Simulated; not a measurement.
# An extra electron or hole in a frame of liquid gamma-butyrolactone from 320 K (180 atoms), part 2 of 4

Does an extra electron or hole in a frame of liquid gamma-butyrolactone from 320 K (180 atoms) stay spread out, or do the atoms trap it?

Kohn-Sham DFT, PBE+D4, PAW (set soft_2), plane waves.

The cell: 30 O, 60 C and 90 H. The network of contacts between molecules at the start is that of the classical potential that made the cell. Sampling is at Γ alone, for a cell whose shortest periodic width is 12 Å. The liquid is relaxed first.

So far. Step 2 (Single point at the start): The r.m.s. force at the start is 1.0 eV/Å. Step 3 (Relaxation): The relaxation converged after 25 steps, 9.51 eV below its start, with a largest force component of 0.054 eV/Å.

**4. Single point at the relaxed geometry**

The electronic structure is read at the final geometry, in a run of its own.

File input.yaml:

```yaml
crystal:
  lattice:
    - [12.3805, 0.0, 0.0]
    - [0.0, 12.3805, 0.0]
    - [0.0, 0.0, 12.3805]
  atoms:
    - { symbol: O, position: [0.31612, 0.89598, 0.49979] }
    - { symbol: C, position: [0.27614, 0.89005, 0.58933] }
    - { symbol: C, position: [0.16285, 0.92122, 0.62419] }
    - { symbol: C, position: [0.15079, 0.86742, 0.73444] }
    - { symbol: C, position: [0.2679, 0.86055, 0.77339] }
    - { symbol: O, position: [0.33335, 0.85507, 0.67565] }
    [... 168 atom lines left out ...]
    - { symbol: H, position: [0.56244, 0.15154, 0.8559] }
    - { symbol: H, position: [0.62789, 0.1769, 0.98044] }
    - { symbol: H, position: [0.4558, 0.02781, 0.96843] }
    - { symbol: H, position: [0.46944, 0.11421, 0.08246] }
    - { symbol: H, position: [0.29436, 0.17493, 0.02303] }
    - { symbol: H, position: [0.32537, 0.14797, 0.88377] }
kpoints:
  mp_grid: { grid: [1, 1, 1] }
hamiltonian:
  xc: pbe
  dispersion: d4
scf:
  occupations: { method: fermi_dirac, width: 0.05 }
output:
  forces: true
  stress: true
  populations: intrinsic
  dos:
    method: { smearing: { sigma: 0.15 } }
    de: 0.1
    projected: { site_lists: { C: [C], H: [H], O: [O] } }
  eigenvalues: true
  write_density: true
  write_potential: true
  volumetric_format: npy
```

The run is started by

```
> dft run input.yaml --threads 4 --pin off --max-ram 8192MiB --backend cpu --events-out ev --progress --plain --runs-dir out
```

Numbers of over 12 decimals in the logs are rounded to 6 here.

Log:

```text
[...]
Crystal: 180 atoms, lattice volume = 1897.643 Å³
Basis set: ecut = 420 eV, 37121 PW (Γ), exchange–correlation on 180×180×180 points (8 copies of the dense FFT grid, shifted against one another)
Bands: 435, of which v1, the nominal top of the filled ones, is band 255 counted from 1 (254 counted from 0)
Symmetry: 1 space group operations
[...]
k-points: 1
[...]
SCF iter   1: F=—  HF=-33516.909991 eV  |F-HF|=—  |Δ(HF+E_count)|=         —  Δρ=5.79e-3  dr2=6.31e-1  ethr=1.77e-3  ⟨swp⟩=6.0  Hψ=1991  notcnv=0  defer=36
[...]
SCF iter  10: F=-33516.816048 eV  HF=-33516.816048 eV  |F-HF|=1.02e-7  |Δ(HF+E_count)|=   5.38e-7  Δρ=1.24e-6  dr2=4.87e-8  ethr=1.96e-11  ⟨swp⟩=20.0  Hψ=3775  notcnv=0
SCF 1 converged in 10 iterations: F = -33516.816048 eV  dr2 = 4.87e-8
[...]
WARN: The input density's exchange-correlation potential varies sharply where the density is thin. Do not read a vacuum level from v_tot or v_xc, or from such a field of the output density. On a cell that repeats whose density bears no net charge and no dipole along the vacuum's axis use v_es (v_loc + v_h of the components); [...]
SCF converged after 10 iterations
Free energy (F): -33516.816048 eV
[...]
Internal energy: -33516.816048 eV  (E = F + TS)
E sigma→0 (E₀):  -33516.816048 eV
Fermi energy:    1.424679 eV
[...]
--- Forces (eV/Å), atoms counted from 1 ---
  atom   1  O     -0.00092888    -0.00386466    -0.00358802
  atom   2  C      0.00294739    -0.00525598     0.01172229
  atom   3  C     -0.00810219    -0.00947809    -0.00560494
  atom   4  C      0.00273306    -0.00093734     0.00142549
  atom   5  C     -0.00030228     0.00005205    -0.00525627
  atom   6  O     -0.01086404     0.00627275    -0.00278952
  atom   7  H      0.00442207     0.00053195     0.00459021
  atom   8  H      0.00407914     0.00296779     0.00375308
  atom   9  H      0.00011323    -0.00053688    -0.00189048
  atom  10  H      0.00388822     0.00201362     0.00127315
  atom  11  H      0.00197276     0.00222818    -0.00643128
  atom  12  H      0.00117158    -0.00128274    -0.00060554
  atom  13  O     -0.00056087     0.00627809     0.00565442
  atom  14  C     -0.00556597    -0.01455688    -0.01526243
[...]
atom 179  H      0.00057421    -0.00068146     0.00330087
  atom 180  H      0.00244162    -0.00018795    -0.00334525
  max |Σ_I F_I| component: 8.07e-5 eV/Å
--- Stress (GPa, compression-positive) ---
       -0.263434       0.032543      -0.009750
        0.032544      -0.301150       0.030845
       -0.009751       0.030845      -0.432899
  P = ⅓ Tr σ = -0.3325 GPa (-3.325 kbar)
--- Band table (eV) ---
[...]
--- intrinsic populations: 180 sites ---
  site symbol       q [e]
     0      O      6.4782
     1      C      3.4677
     2      C      4.3989
[...]
179      H      0.8244
  spilling = -0.000000 (of n_electrons = 510.000000)
```

Wall time 45 s (4 threads of Arm Neoverse V1, shared host); peak memory 2.6 GiB.

The program notes that the exchange-correlation potential is rough where the density is thin.

The run gave:

| Property | Result |
| --- | --- |
| free energy | -33516.8160 eV |
| free energy per atom | -186.2045 eV/atom |
| SCF cycles | 10 |
| pressure | -0.3325 GPa |
| r.m.s. force component | 0.01039 eV/Å |
| longest force | 0.06621 eV/Å |
| Fermi energy | 1.425 eV |
| gap (highest filled to lowest empty level) | 4.743 eV |

Intrinsic-atomic-orbital charges by element and coordination:

| element | coordination | atoms | mean charge (e) | spread | least | most |
| --- | --- | --- | --- | --- | --- | --- |
| C | all | 60 | -0.0847 | 0.368 | -0.410 | 0.534 |
| C | 3 | 15 | 0.527 | 0.0036 | 0.522 | 0.534 |
| C | 4 | 45 | -0.289 | 0.119 | -0.410 | -0.111 |
| H | all | 90 | 0.191 | 0.0128 | 0.161 | 0.222 |
| O | all | 30 | -0.403 | 0.0696 | -0.480 | -0.319 |
| O | 1 | 15 | -0.473 | 0.0043 | -0.480 | -0.464 |
| O | 2 | 15 | -0.334 | 0.0056 | -0.340 | -0.319 |

Density of states as counts of states in windows of 1 eV (from the Fermi level), total and the larger projections:

| from (eV) | to (eV) | total | C p | O p | H s | C s |
| --- | --- | --- | --- | --- | --- | --- |
| -14 | -13 | 3.1 | 0.5 | 0.5 | 0.5 | 1.5 |
| -13 | -12 | 0.0 | 0.0 | 0.0 | 0.0 | 0.0 |
| -12 | -11 | 30.0 | 10.3 | 5.1 | 5.9 | 8.2 |
| -11 | -10 | 7.7 | 2.7 | 1.7 | 1.0 | 1.3 |
| -10 | -9 | 29.1 | 11.9 | 6.2 | 3.9 | 4.0 |
| -9 | -8 | 52.9 | 26.9 | 12.2 | 9.2 | 1.5 |
| -8 | -7 | 31.5 | 9.4 | 13.8 | 3.8 | 1.6 |
| -7 | -6 | 66.7 | 35.1 | 16.8 | 12.5 | 0.4 |
| -6 | -5 | 46.4 | 26.6 | 11.1 | 6.5 | 0.7 |
| -5 | -4 | 65.4 | 30.4 | 19.4 | 13.2 | 0.4 |
| -4 | -3 | 29.3 | 3.5 | 21.4 | 4.0 | 0.1 |
| -3 | -2 | 31.0 | 4.8 | 24.6 | 0.8 | 0.4 |
| -2 | 2 | 0.0 | 0.0 | 0.0 | 0.0 | 0.0 |
| 2 | 3 | 29.5 | 14.3 | 9.5 | 3.5 | 0.4 |
| 3 | 4 | 17.0 | 4.0 | 1.1 | 4.8 | 2.2 |
| 4 | 5 | 30.7 | 7.1 | 1.1 | 8.4 | 3.6 |

Between -25 and -14 eV lie 117 more states.

The levels nearest the highest filled one (over half full), pooled over k-points and spins:

| level less the highest filled one (eV) | occupation |
| --- | --- |
| -0.154 | 2 |
| -0.118 | 2 |
| -0.106 | 2 |
| -0.0843 | 2 |
| -0.0226 | 2 |
| 0 | 2 |
| 4.74 | 0 |
| 4.91 | 0 |
| 4.96 | 0 |
| 5.00 | 0 |
| 5.00 | 0 |
| 5.05 | 0 |

Valence density in the bc plane at fractional x = 0.281, with atoms of C and H and O within 0.2 Å of it. It is the smooth field of the valence electrons, not physical close to the nuclei.

Values in e/Å³, 13 rows by 16 columns, each cell a mean:
```
0.0 0.1 0.4 0.3 0.0 0.0 0.0 0.1 0.0 0.0 0.0 0.0 0.0 0.0 0.0 0.0
0.0 0.1 0.2 0.1 0.0 0.0 0.1 0.7 0.7 0.1 0.0 0.0 0.2 0.2 0.2 0.1
0.0 0.0 0.0 0.0 0.1 0.2 0.4 1.5 1.3 1.1 0.3 0.1 0.8 1.5 1.5 0.5
0.0 0.1 0.2 0.1 0.2 1.1 1.0 0.8 0.9 3.3 0.8 0.0 0.2 1.1 0.8 0.1
0.0 0.2 0.4 0.1 0.0 0.1 0.5 0.7 0.5 0.6 0.2 0.0 0.1 1.0 1.1 0.2
0.0 0.1 0.4 0.3 0.1 0.0 0.6 1.0 0.2 0.2 0.2 0.0 0.1 0.7 1.9 0.4
0.1 0.4 1.5 1.4 0.4 0.0 0.1 0.1 0.0 0.0 0.0 0.0 0.0 0.6 2.6 0.5
0.0 0.2 0.7 0.5 0.1 0.0 0.0 0.0 0.0 0.0 0.0 0.0 0.0 0.1 0.2 0.1
0.0 0.1 0.2 0.1 0.0 0.0 0.5 0.6 0.1 0.0 0.0 0.0 0.0 0.1 0.0 0.0
0.1 0.0 0.1 0.0 0.0 0.1 0.7 1.1 0.2 0.0 0.0 0.0 0.2 0.8 0.4 0.1
0.4 0.1 0.0 0.0 0.0 0.1 0.8 1.3 0.3 0.0 0.0 0.1 0.8 1.6 1.7 3.0
0.3 0.0 0.0 0.0 0.0 0.1 0.8 1.2 0.6 0.1 0.0 0.1 0.5 0.4 0.9 2.5
0.0 0.0 0.5 0.4 0.0 0.0 0.1 0.1 0.1 0.0 0.1 0.1 0.0 0.0 0.0 0.0
```
Columns run along b (12.4 Å), rows up along c (12.4 Å). Atoms in or near the plane, at fractional coordinates: C at (0.89, 0.59), C at (0.86, 0.77), H at (0.79, 0.82), H at (0.93, 0.82), C at (0.44, 0.14), H at (0.43, 0.32), C at (0.17, 0.48), C at (0.49, 0.79), H at (0.32, 0.73), C at (0.84, 0.20), O at (0.95, 0.15), H at (0.78, 0.14), H at (0.17, 0.02).

Electrostatic potential energy in the bc plane at fractional x = 0.281, with atoms of C and H and O within 0.2 Å of it. With pseudopotentials it is smooth inside the atoms' cores, unlike the true potential.

Ten even steps from '0' (-42 eV) to '9' (6 eV), each cell a mean:
```
99999888999999999999999999999999999
99999999999999999999999999999999999
99999899999999997379999999999999999
99999999999999985368999999855888668
99999999999999850016889999833213348
99999999998677662133127999986001689
99999999996144467774117999998546899
99999999999888788887679999998647899
99999999999999866786679999999743589
99999999999999745888889999998500068
99998888999999757999999999999720279
99986214679999999999999999999841389
99984002789999999999999999999964699
99998557899999999999999999999999999
99999989999999999999999999999999999
99999999999999768999999999999999999
99999899999998526899999999999999999
99999999999998744799999999997678999
99999999999999756899999999972005888
89999999999998523799999999862004213
79999999999997100478999999724676101
99999999999998534778999999988999767
99999868999999989999999999999999999
99999627999999999999999999999999999
```
Columns run along b (12.4 Å; values clipped at the 3rd and 97th percentile), rows up along c (12.4 Å). Atoms in or near the plane, at fractional coordinates: C at (0.89, 0.59), C at (0.86, 0.77), H at (0.79, 0.82), H at (0.93, 0.82), C at (0.44, 0.14), H at (0.43, 0.32), C at (0.17, 0.48), C at (0.49, 0.79), H at (0.32, 0.73), C at (0.84, 0.20), O at (0.95, 0.15), H at (0.78, 0.14), H at (0.17, 0.02).

Filled and empty levels are parted by 4.74 eV (at Γ alone); a semilocal functional tends to put such gaps too low. In a disordered cell it changes from sample to sample and from frame to frame. Mean intrinsic-atomic-orbital charges: C -0.08, H +0.19, O -0.40 e. The largest share in the top eV of filled states is O p (78 % of the projected weight), and in the lowest eV of empty states C p (50 % of the projected weight).

**5. An extra electron, atoms held**

The electron count changes by one with the atoms held: a vertical process, on a uniform background, with spin and a narrow Fermi–Dirac smearing. Its energy against the neutral cell hangs on the program's zero of potential.

File input.yaml:

```yaml
crystal:
  lattice:
    - [12.3805, 0.0, 0.0]
    - [0.0, 12.3805, 0.0]
    - [0.0, 0.0, 12.3805]
  atoms:
    [... the 180 atom lines of step 4 ...]
total_charge: -1
kpoints:
  mp_grid: { grid: [1, 1, 1] }
hamiltonian:
  xc: pbe
  dispersion: d4
scf:
  occupations: { method: fermi_dirac, width: 0.01 }
  lower_state_search: "off"
output:
  forces: true
  stress: true
  populations: intrinsic
  dos:
    method: { smearing: { sigma: 0.1 } }
    de: 0.1
    projected: { site_lists: { C: [C], H: [H], O: [O] } }
  eigenvalues: true
  write_density: true
  write_potential: true
  volumetric_format: npy
magnetization:
  spin_polarized: true
  initial_magnetization: 1
```

Log:

```text
[...]
Crystal: 180 atoms, lattice volume = 1897.643 Å³
Basis set: ecut = 420 eV, 37121 PW (Γ), exchange–correlation on 180×180×180 points (8 copies of the dense FFT grid, shifted against one another)
Bands: 436, of which v1, the nominal top of the filled ones, is band 256 counted from 1 (255 counted from 0)
Symmetry: 1 space group operations
[...]
k-points: 1
[...]
Starting moments: Σ|m| = 1 μB on 180 of 180 sites
[...]
SCF iter   1: F=—  HF=-33619.876865 eV  |F-HF|=—  |Δ(HF+E_count)|=         —  Δρ=5.89e-2 (↑5.87e-2 ↓5.89e-2)  dr2=3.14e2  dr2_m=1.01e-2  M=1.000 μB ∫|m|=1.013 μB  β_m=1.00  ethr=3.10e-3  ⟨swp⟩=6.0  Hψ=4008  notcnv=0  defer=28
[...]
spin=Collinear: Resta preconditioning applied to the charge; magnetization (m = ρ↑ − ρ↓) channel mixes plain (no charge-response kernel on spin).
SCF iter   2: F=—  HF=-33550.697249 eV  |F-HF|=—  |Δ(HF+E_count)|=         —  Δρ=3.67e-2 (↑3.67e-2 ↓3.67e-2)  dr2=1.08e2  dr2_m=3.74e-2  M=0.880 μB ∫|m|=0.917 μB  β_m=0.30  ethr=3.10e-3  ⟨swp⟩=3.0  Hψ=1514  notcnv=0  defer=331
[...]
SCF iter   8: F=—  HF=-33512.968721 eV  |F-HF|=—  |Δ(HF+E_count)|=   6.34e-3  Δρ=1.78e-3 (↑1.78e-3 ↓1.37e-3)  dr2=2.62e-1  dr2_m=5.21e-3  M=0.932 μB ∫|m|=0.988 μB  β_m=0.30  ethr=1.02e-4  ⟨swp⟩=3.0  Hψ=583  notcnv=0  defer=328
[...]
spin-set hold released at iteration 8 (site moments contracting): the magnetisation degrees of freedom join the quasi-Newton model from the next iteration; the mixer history was flushed
SCF iter   9: F=—  HF=-33512.958512 eV  |F-HF|=—  |Δ(HF+E_count)|=   1.02e-2  Δρ=1.28e-3 (↑1.28e-3 ↓9.04e-4)  dr2=1.22e-1  dr2_m=5.10e-3  M=0.994 μB ∫|m|=1.054 μB  β_m=0.36  ethr=5.13e-5  ⟨swp⟩=3.0  Hψ=772  notcnv=0  defer=328
SCF iter  10: F=—  HF=-33512.964389 eV  |F-HF|=—  |Δ(HF+E_count)|=   5.88e-3  Δρ=1.32e-3 (↑1.32e-3 ↓6.05e-4)  dr2=9.62e-2  dr2_m=6.50e-3  M=0.916 μB ∫|m|=0.990 μB  β_m=0.33  ethr=2.39e-5  ⟨swp⟩=3.0  Hψ=917  notcnv=0  defer=328
[...]
SCF iter  29: F=-33512.983097 eV  HF=-33512.983097 eV  |F-HF|=8.74e-9  |Δ(HF+E_count)|=   1.74e-8  Δρ=5.10e-7 (↑5.10e-7 ↓8.17e-8)  dr2=1.21e-8  dr2_m=1.21e-9  M=0.999 μB ∫|m|=1.094 μB  β_m=0.32  ethr=2.78e-12  ⟨swp⟩=6.0  Hψ=4481  notcnv=0
SCF iter  30: F=-33512.983097 eV  HF=-33512.983097 eV  |F-HF|=1.46e-11  |Δ(HF+E_count)|=  9.17e-10  Δρ=1.12e-7 (↑1.12e-7 ↓4.34e-8)  dr2=4.05e-10  dr2_m=6.90e-11  M=0.999 μB ∫|m|=1.094 μB  ethr=2.36e-12  ⟨swp⟩=5.5  Hψ=3757  notcnv=0
SCF 1 converged in 30 iterations: F = -33512.983097 eV  dr2 = 4.05e-10
[...]
SCF converged after 30 iterations
Magnetization: 0.9994 μB (255.9997 up, 255.0003 down)
Absolute magnetization: 1.0966 μB (∫|ρ↑−ρ↓|, with the PAW one-centre terms)
[...]
Per-site moments (μB) at R_I (Å): [(0.00652171, 0.501704), (0.011172, 0.501704), (-0.000456094, 0.451788), (0.000170406, 0.451783), (0.000154629, 0.450941), [...]
Free energy (F): -33512.983097 eV
[...]
Internal energy: -33512.972171 eV  (E = F + TS)
E sigma→0 (E₀):  -33512.977634 eV
Entropy (-TS):   -0.010925 eV (-0.061 meV/atom)
Fermi energy:    3.978940 eV
[...]
Σ components = -33512.983097   (vs F -33512.983097, Δ=0.00e0)
--- Forces (eV/Å), atoms counted from 1 ---
  atom   1  O      0.15661809    -0.02413436    -0.31150017
  atom   2  C     -0.33019113     0.06538411     0.17571851
  atom   3  C      0.10819958    -0.10052096    -0.02862512
  atom   4  C      0.01153457    -0.01353136    -0.03552778
[...]
atom 180  H      0.00671334    -0.00742465    -0.00408540
  max |Σ_I F_I| component: 1.63e-5 eV/Å
--- Stress (GPa, compression-positive) ---
       -0.046850       0.010658      -0.040040
        0.010659      -0.296523       0.010384
       -0.040041       0.010384      -0.281731
  P = ⅓ Tr σ = -0.2084 GPa (-2.084 kbar)
--- Band table (eV) ---
[...]
--- intrinsic populations: 180 sites ---
  site symbol       q [e]    m [muB]
     0      O      6.4934     0.0129
     1      C      3.4865     0.0361
     2      C      4.4004    -0.0011
[...]
179      H      0.8238     0.0001
  spilling = 0.000000 (of n_electrons = 511.000000)
```

Elapsed: 2.8 min, on 4 threads; peak memory 4.4 GiB; 11 min of CPU time.

An extra electron, atoms held: the energy stands 3.83 eV above that of the reference, with a moment of 1.00 μB.

The levels nearest the highest filled one (over half full), pooled over k-points and spins:

| level less the highest filled one (eV) | occupation |
| --- | --- |
| -4.96 | 1 |
| -4.93 | 1 |
| -4.91 | 1 |
| 0 | 0.795 |
| 0.0284 | 0.184 |
| 0.0526 | 0.02 |
| 0.0853 | 0.001 |
| 0.0969 | 0 |

Spin density in the bc plane at fractional x = 0.281, with atoms of C and H and O within 0.2 Å of it.

Ten even steps from '0' (-0.13 × 1e-2 e/Å³) to '9' (3.44 × 1e-2 e/Å³), each cell a mean:
```
00000000000000000000000000000000000
00000000000000000000000000000000000
00000000000000000000000000000000000
00000000000000000000000000000000000
00000000000000000000000000000000000
00000000000000000000000000000000000
00000000000000000000000000000000000
00000000000000000000000000000000000
00000000000000000001100000000111321
00000000000000000001100000001475951
00000000000000000000000000000231210
00000000000000000000000000000011000
00000000000000000000000000000021000
00000000000000000000000000000000000
00000000000000000000000000000000000
00000000000000000000000000000000000
00000000000000000000000000000000000
00000000000000000000000000000000000
00000000000000000000000000000000000
00000000000000000000000000000000121
00000000000000000000000000000000110
00000000000000000000000000000000000
00000000000000000000000000000000000
00000000000000000000000000000000000
```
Columns run along b (12.4 Å), rows up along c (12.4 Å). Atoms in or near the plane, at fractional coordinates: C at (0.89, 0.59), C at (0.86, 0.77), H at (0.79, 0.82), H at (0.93, 0.82), C at (0.44, 0.14), H at (0.43, 0.32), C at (0.17, 0.48), C at (0.49, 0.79), H at (0.32, 0.73), C at (0.84, 0.20), O at (0.95, 0.15), H at (0.78, 0.14), H at (0.17, 0.02).

[end of part 2 of 4]

[Logs are printed without paths, hosts, clocks, repeated set-up lines and the standing remarks that a program may print on its own settings, such as how far it seeks lower states.]

[Hosts, paths, dates, database ids (printed as entryN), source tags and the programs' standing remarks are cut or masked in the printed files.]
